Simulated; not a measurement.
Computed results, one entry a study.

### CsPbCl3 (model cell, started as cubic perovskite with Pb in the octahedra): phonons and vibrational spectra

The structure is cubic, space group Pm-3m (No. 221). The conventional cell has a = 5.618 Å, b = 5.618 Å, c = 5.618 Å, α = 90.00°, β = 90.00°, γ = 90.00°. Nearest to Cs lie 12 Cl at 3.97 Å. Nearest to Pb lie 6 Cl at 2.81 Å. Nearest to Cl lie 2 Pb at 2.81 Å and 4 Cs at 3.97 Å. Farther neighbours and most contacts between anions are not listed.

```yaml
method: DFT PBEsol, scalar-relativistic, plane waves, PAW; PAW set soft_1
program: unnamed code
settings_of_one_run: cutoff 420 eV, 8×8×8 k-mesh, 2×2×2 q-mesh, fixed occupations, PAW set soft 1
cost: 2 runs, 9.6 min in all on 4 threads of Arm Neoverse V1, shared host (the runs of this entry)
notes: The program’s warnings: vibrations at or below zero. Spin-orbit coupling is left out, which can matter for the heavy elements here. The PAW files were made for PBE and serve the other functionals too. The starting cell was built on a prototype and not taken from a measurement, so the phase need not exist. With the macroscopic field of the longitudinal modes the top of the zone-centre spectrum lies at 232 cm⁻¹, against 136 cm⁻¹ without it. With the field response the log warns that the k mesh is coarse for the force constants too, so the frequencies may not be converged. These are harmonic frequencies at zero temperature: anharmonic shifts, linewidths and thermal expansion are left out.
space_group_within_0p01_a: Pm-3m
volume_per_atom: 35.5 Å³
gap_on_the_k_mesh: 1.84 eV
highest_optical_mode_at_the_zone_centre_no_lo_to_term: 136 cm⁻¹
top_of_the_zone_centre_spectrum_with_the_field: 232 cm⁻¹
lowest_optical_zone_centre_mode: -21.5 cm⁻¹
mean_high_frequency_dielectric_constant: 4.04
largest_born_charge_third_of_the_trace: 3.95 e
lowest_mode_on_the_q_mesh_acoustic_modes_at_gamma_apart: -48.0 cm⁻¹
highest_frequency_on_the_path_or_at_a_solved_wavevector: 263 cm⁻¹
imaginary_modes_on_the_2x2x2_q_mesh: yes
```

Modes are clearly imaginary (beyond 10i cm⁻¹) at 4 of the 4 irreducible wavevectors, most at q = (-0.5, -0.5, -0.5) (48.0i cm⁻¹), so this structure is not a minimum of the energy. Without the field, the optical modes at Γ span -22 to 136 cm⁻¹ (negative means imaginary).

[Logs are printed without paths, hosts, clocks, repeated set-up lines and the standing remarks that a program may print on its own settings, such as how far it seeks lower states.]

[Hosts, paths, dates, database ids (printed as entryN), source tags and the programs' standing remarks are cut or masked in the printed files.]
